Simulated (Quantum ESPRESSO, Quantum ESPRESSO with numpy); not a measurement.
# Zn2SeS ([001] superlattice of 2 + 2 monolayers, cell built by hand): band edges, effective masses and transport, part 7 of 7

Wanted: the gap, valleys, effective masses and constant-relaxation-time transport of Zn2SeS ([001] superlattice of 2 + 2 monolayers, cell built by hand).

Quantum ESPRESSO 7.5; DFT PBEsol, scalar-relativistic, plane waves, GBRV ultrasoft pseudopotentials.

So far. Step 6 (Bands along a path): The path shows a direct gap of 1.56 eV (valence top at Γ, conduction bottom at Γ). Step 7 (Curvature at the band edges): The refined gap is 1.565 eV, within a few meV of the value on the ground-state mesh.

The structure was built from a prototype and need not be the compound's stable phase.

**8. Boltzmann transport at constant relaxation time**

The bands are interpolated by star functions and summed on a fine mesh. With rigid bands and one relaxation time τ, the Seebeck coefficient is free of τ and the conductivities scale with it.

This step: DFT PBEsol, scalar-relativistic, plane waves, GBRV ultrasoft pseudopotentials (Quantum ESPRESSO with numpy post-processing).

Numbers from this step:

```yaml
hole_density_of_states_mass_at_300_k: 1.6 m_e, all valleys
electron_density_of_states_mass_at_300_k: 0.12 m_e, all valleys; rough where light
gap_used: 1.565 eV
```

Rigid bands, constant relaxation time; rows that the mesh does not resolve are left out; y agrees with x. Transport, by row:

```
T (K)  doping (cm^-3, + holes)  mu - E_VBM (eV)  S x (uV/K)  S z (uV/K)  sigma/tau x (1/(Ω m s))  sigma/tau z (1/(Ω m s))  kappa_e/tau x (W/(m K s))  kappa_e/tau z (W/(m K s))  S² sigma/tau x (W/(m K² s))  S² sigma/tau z (W/(m K² s))  R_H, B along z (cm³/C)  Lorenz number (1e-8 V²/K²)  conductivity mass (m_e)  minority/majority carriers  mean S with tau ~ 1/DOS (uV/K)
  300                 -1.00e21            2.801         -33       -13.9                  6.70e19                  6.34e19                    5.35e14                    4.81e14                      7.28e10                      1.23e10                -0.00565                        2.62                    0.428                    4.40e-49                            47.6
  300                 -3.00e20            2.341       -13.6       -10.9                  2.71e19                  3.10e19                    2.00e14                    2.25e14                       5.01e9                       3.66e9                 -0.0198                        2.45                    0.298                    7.90e-41                            -2.3
  300                 -1.00e20            2.025       -23.7       -28.6                  1.27e19                  1.20e19                    9.10e13                    8.47e13                       7.16e9                       9.79e9                 -0.0613                        2.37                    0.226                    4.90e-35                            -5.7
  300                  1.00e17            0.161         764       739.3                  3.93e15                  3.17e15                    2.49e10                    1.84e10                       2.30e9                       1.73e9                    31.6                        2.06                    0.766                    2.70e-23                           693.6
  300                  1.00e18           0.1014       565.7       541.1                  3.94e16                  3.16e16                    2.49e11                    1.84e11                      1.26e10                       9.27e9                    3.15                        2.06                    0.766                    2.70e-25                           495.3
  300                  3.00e18           0.0726       471.4         447                  1.18e17                  9.48e16                    7.50e11                    5.53e11                      2.63e10                      1.89e10                    1.04                        2.07                    0.766                    3.00e-26                             401
  300                  1.00e19           0.0402       368.7       345.1                  3.95e17                  3.14e17                    2.52e12                    1.85e12                      5.38e10                      3.74e10                   0.306                        2.08                    0.765                    2.50e-27                           298.4
  300                  3.00e19           0.0082       277.4       255.9                  1.20e18                  9.23e17                    7.73e12                    5.56e12                      9.21e10                      6.05e10                  0.0963                        2.11                    0.765                    2.40e-28                           207.1
  300                  1.00e20          -0.0346       186.2         170                  4.04e18                  2.92e18                    2.70e13                    1.82e13                      1.40e11                      8.44e10                  0.0249                        2.18                    0.768                    1.40e-29                             117
  300                  3.00e20           -0.089       121.8       107.8                  1.21e19                  8.11e18                    8.14e13                    4.77e13                      1.79e11                      9.43e10                 0.00786                        2.18                    0.787                    5.70e-31                            61.1
  300                  1.00e21          -0.1811          63        31.2                  3.84e19                  2.06e19                    2.48e14                    1.10e14                      1.52e11                      2.00e10                 0.00323                        2.08                    0.869                    4.80e-33                            33.6
  600                 -3.00e20            2.336       -28.8       -34.8                  2.70e19                  3.07e19                    3.96e14                    4.40e14                      2.24e10                      3.72e10                 -0.0199                        2.42                    0.299                    1.30e-20                            -6.1
  600                 -1.00e20            2.016       -46.7       -52.7                  1.24e19                  1.18e19                    1.74e14                    1.72e14                      2.72e10                      3.27e10                 -0.0619                        2.37                     0.23                    1.90e-17                           -13.6
  600                 -3.00e19            1.794       -86.7       -84.2                  4.74e18                  4.45e18                    6.25e13                    6.01e13                      3.57e10                      3.15e10                   -0.21                        2.21                    0.182                    4.70e-15                           -29.9
  600                 -3.00e18            1.575      -230.9      -225.6                  5.71e17                  5.67e17                    6.59e12                    6.37e12                      3.04e10                      2.89e10                   -2.11                        1.91                    0.148                    3.20e-12                          -165.9
  600                 -1.00e18            1.509      -319.5      -314.4                  1.94e17                  1.94e17                    2.19e12                    2.12e12                      1.98e10                      1.92e10                   -6.32                        1.86                    0.145                    3.50e-11                          -251.4
  600                 -1.00e17            1.385      -515.1        -510                  1.96e16                  1.97e16                    2.18e11                    2.11e11                       5.20e9                       5.11e9                   -63.2                        1.83                    0.144                     3.80e-9                          -445.6
  600                  1.00e17           0.3827       869.5       835.4                  3.91e15                  2.52e15                    4.45e10                    2.09e10                       2.95e9                       1.76e9                      28                        1.77                    0.818                     3.80e-9                           790.5
  600                  1.00e18           0.2636       671.1         637                  3.91e16                  2.52e16                    4.45e11                    2.09e11                      1.76e10                      1.02e10                     2.8                        1.77                    0.818                    3.80e-11                           592.1
  600                  3.00e18           0.2066       576.5       542.5                  1.17e17                  7.57e16                    1.33e12                    6.26e11                      3.90e10                      2.23e10                   0.933                        1.77                    0.818                    4.20e-12                           497.7
  600                  1.00e19           0.1437       473.2       439.2                  3.91e17                  2.51e17                    4.45e12                    2.08e12                      8.75e10                      4.85e10                   0.279                        1.77                    0.819                    3.70e-13                           394.6
  600                  3.00e19           0.0849       379.8       345.8                  1.17e18                  7.47e17                    1.33e13                    6.17e12                      1.69e11                      8.93e10                  0.0928                        1.77                    0.821                    4.00e-14                           301.9
  600                  1.00e20           0.0163         280       245.8                  3.90e18                  2.41e18                    4.42e13                    1.99e13                      3.05e11                      1.46e11                  0.0277                        1.77                    0.828                    3.20e-15                           205.1
  600                  3.00e20          -0.0571       194.9       158.5                  1.16e19                  6.68e18                    1.30e14                    5.47e13                      4.39e11                      1.68e11                 0.00947                        1.76                    0.852                    2.60e-16                           128.9
  600                  1.00e21          -0.1676         111          65                  3.64e19                  1.67e19                    4.21e14                    1.60e14                      4.49e11                      7.05e10                 0.00321                        1.86                    0.944                    9.10e-18                            70.4
  900                 -3.00e20            2.325         -45       -51.3                  2.68e19                  3.02e19                    6.04e14                    6.33e14                      5.44e10                      7.96e10                   -0.02                        2.44                    0.302                    1.10e-13                            -7.6
  900                 -1.00e20            2.002       -70.1       -78.7                  1.21e19                  1.17e19                    2.46e14                    2.53e14                      5.95e10                      7.25e10                 -0.0625                        2.31                    0.235                    2.10e-11                           -22.4
  900                 -3.00e19            1.771      -124.1      -124.2                  4.51e18                  4.26e18                    8.44e13                    8.45e13                      6.95e10                      6.56e10                  -0.212                        2.12                    0.191                     1.40e-9                           -58.2
  900                 -1.00e19            1.631      -194.7      -191.4                  1.66e18                  1.60e18                    2.93e13                    2.91e13                      6.30e10                      5.86e10                  -0.638                        1.98                    0.172                     2.50e-8                          -125.5
  900                 -3.00e18            1.515      -287.6      -283.4                  5.22e17                  5.08e17                    8.87e12                    8.78e12                      4.32e10                      4.08e10                   -2.13                         1.9                    0.163                     3.70e-7                          -215.6
  900                 -1.00e18            1.423      -378.8      -374.4                  1.77e17                  1.73e17                    2.96e12                    2.93e12                      2.53e10                      2.42e10                   -6.39                        1.87                    0.161                     3.60e-6                          -305.7
  900                 -1.00e17            1.241      -575.4        -571                  1.78e16                  1.74e16                    3.03e11                    2.96e11                       5.89e9                       5.68e9                   -63.9                        1.89                     0.16                     3.80e-4                          -501.9
  900                  1.00e17           0.6297       919.2         875                  3.73e15                  2.01e15                    8.62e10                    5.13e10                       3.15e9                       1.54e9                    29.2                        2.62                    0.893                     3.80e-4                           635.8
  900                  1.00e18           0.4511       724.8       683.6                  3.72e16                  2.00e16                    5.75e11                    2.45e11                      1.95e10                       9.37e9                    2.99                        1.64                    0.895                     3.80e-6                           652.2
  900                  3.00e18           0.3657       630.2         589                  1.12e17                  6.01e16                    1.72e12                    7.26e11                      4.43e10                      2.09e10                   0.997                        1.63                    0.896                     4.20e-7                           559.8
  900                  1.00e19           0.2719       526.6       485.4                  3.72e17                  2.00e17                    5.72e12                    2.42e12                      1.03e11                      4.71e10                   0.299                        1.63                    0.896                     3.80e-8                           456.7
  900                  3.00e19           0.1853       432.4       391.2                  1.11e18                  5.95e17                    1.71e13                    7.23e12                      2.08e11                      9.11e10                  0.0999                        1.63                    0.899                     4.10e-9                           363.2
  900                  1.00e20           0.0873       330.3       288.9                  3.70e18                  1.94e18                    5.70e13                    2.40e13                      4.03e11                      1.62e11                  0.0301                        1.64                    0.906                    3.50e-10                           263.4
  900                  3.00e20          -0.0106       239.8         198                  1.10e19                  5.42e18                    1.70e14                    7.15e13                      6.29e11                      2.12e11                  0.0103                        1.68                    0.929                    3.30e-11                           179.1
  900                  1.00e21           -0.145         147       106.6                  3.48e19                  1.43e19                    5.69e14                    2.47e14                      7.52e11                      1.63e11                  0.0033                        1.84                     1.01                    1.70e-12                           103.1
```

Mean of the diagonal. Table of Seebeck coefficient by p-type doping:

```
p-type doping (cm^-3)  300 K (μV/K)  600 K (μV/K)  900 K (μV/K)
               1.0e17           756           858           904
               1.0e18           558           660           711
               3.0e18           463           565           616
               1.0e19           361           462           513
               3.0e19           270           368           419
               1.0e20           181           269           316
               3.0e20           117           183           226
               1.0e21          52.4          95.7           134
```

Density of states against energy, zero at the valence-band maximum; read off at these points:

energy (eV), density of states (states/eV/cell) and a bar:
```
    -1.40       7.47 ##############################
    -1.20       5.50 ######################
    -1.08       6.04 ########################
    -1.00       5.43 ######################
    -0.80       4.75 ###################
    -0.60       3.00 ############
    -0.40       2.29 #########
    -0.20       1.84 #######
     0.00       0.10 
     0.20       0.00 
     0.40       0.00 
     0.60       0.00 
     0.80       0.00 
     1.00       0.00 
     1.20       0.00 
     1.40       0.00 
     1.60       0.01 
     1.80       0.04 
     2.00       0.03 
     2.20       0.10 
     2.40       0.14 #
     2.60       0.20 #
     2.80       0.74 ###
     3.00       1.88 ########
```

Settings: bands on 12×12×6 points, 754 star functions (5 a point), sums on 81×81×28; no shift of the gap.

The thermal density-of-states mass of electrons, 0.12 mₑ, agrees with 0.12 mₑ from the curvature and the valley count.

**9. Summary of results**

```json
{
  "gap": "1.565 eV, direct",
  "valence-band maximum": "Γ",
  "conduction-band minimum": "Γ",
  "electron masses (mₑ)": "0.125, 0.125, 0.127",
  "hole masses along [100], from the top branch down (mₑ)": "3.95, 0.113, 0.626",
  "hole masses along [001], from the top branch down (mₑ)": "0.705, 0.705, 0.136",
  "Seebeck coefficient at 300 K, p-type 1e19 cm⁻³ (x, y, z)": "369, 369, 345 µV/K"
}
```

What this shows: Zn2SeS ([001] superlattice of 2 + 2 monolayers, cell built by hand) has a direct gap of 1.56 eV at this level, from Γ to Γ, with conductivity masses of 0.12 mₑ (from the curvature) for electrons and 0.77 mₑ (thermal average) for holes. The conduction valley is nearly isotropic. The valence top is 2-fold degenerate, so holes have several branches whose masses depend on direction. At 1e20 cm⁻³ and 300 K the power factor over τ is larger for holes, by a factor of 15; equal relaxation times are assumed, which favours heavy bands. In a two-band k·p picture mₑ/m* = 1 + E_P/E_g, which gives a Kane energy of 11 eV: the mass scales with the gap, so a level that opens the gap makes the electrons heavier. Between 1e17 and 1e18 cm⁻³ the Seebeck coefficient of holes falls by 198 µV/K, the (k/e) ln 10 = 198 µV/K a decade of a non-degenerate gas. Semilocal functionals usually give gaps that are too small, and light masses that are too light along with them. Spin–orbit coupling is left out, which can shift and split bands of the heavier elements. The cell was built by hand with ideal stacking and relaxed free-standing, without a substrate.

Measured cost of this study's runs, whether or not they are used above (Quantum ESPRESSO's pw.x, PBEsol, Zn2SeS, 8 atoms, cutoff 45 Ry), all on 4 MPI ranks of Arm Neoverse V2, shared host:

| run | k-mesh | dense mesh | runs | wall time |
| --- | --- | --- | --- | --- |
| SCF | 6×6×2 | – | 2 | 43 to 55 s each |
| cell relaxation | 6×6×2 | – | 1 | 11 min |
| states at fixed density | 12×12×6 | 12×12×6 | 1 | 3.2 min |
| bands at fixed density | – | – | 2 | 2.1 to 2.8 min each |

Each time is that of one step. Some steps read the files of earlier runs, which need not all be listed here.

[Launcher and loader lines and one remark on files are left out of these logs.]

[Logs are printed without paths, hosts, clocks, repeated set-up lines and the standing remarks that a program may print on its own settings, such as how far it seeks lower states.]

[Hosts, paths, dates, database ids (printed as entryN), source tags and the programs' standing remarks are cut or masked in the printed files.]
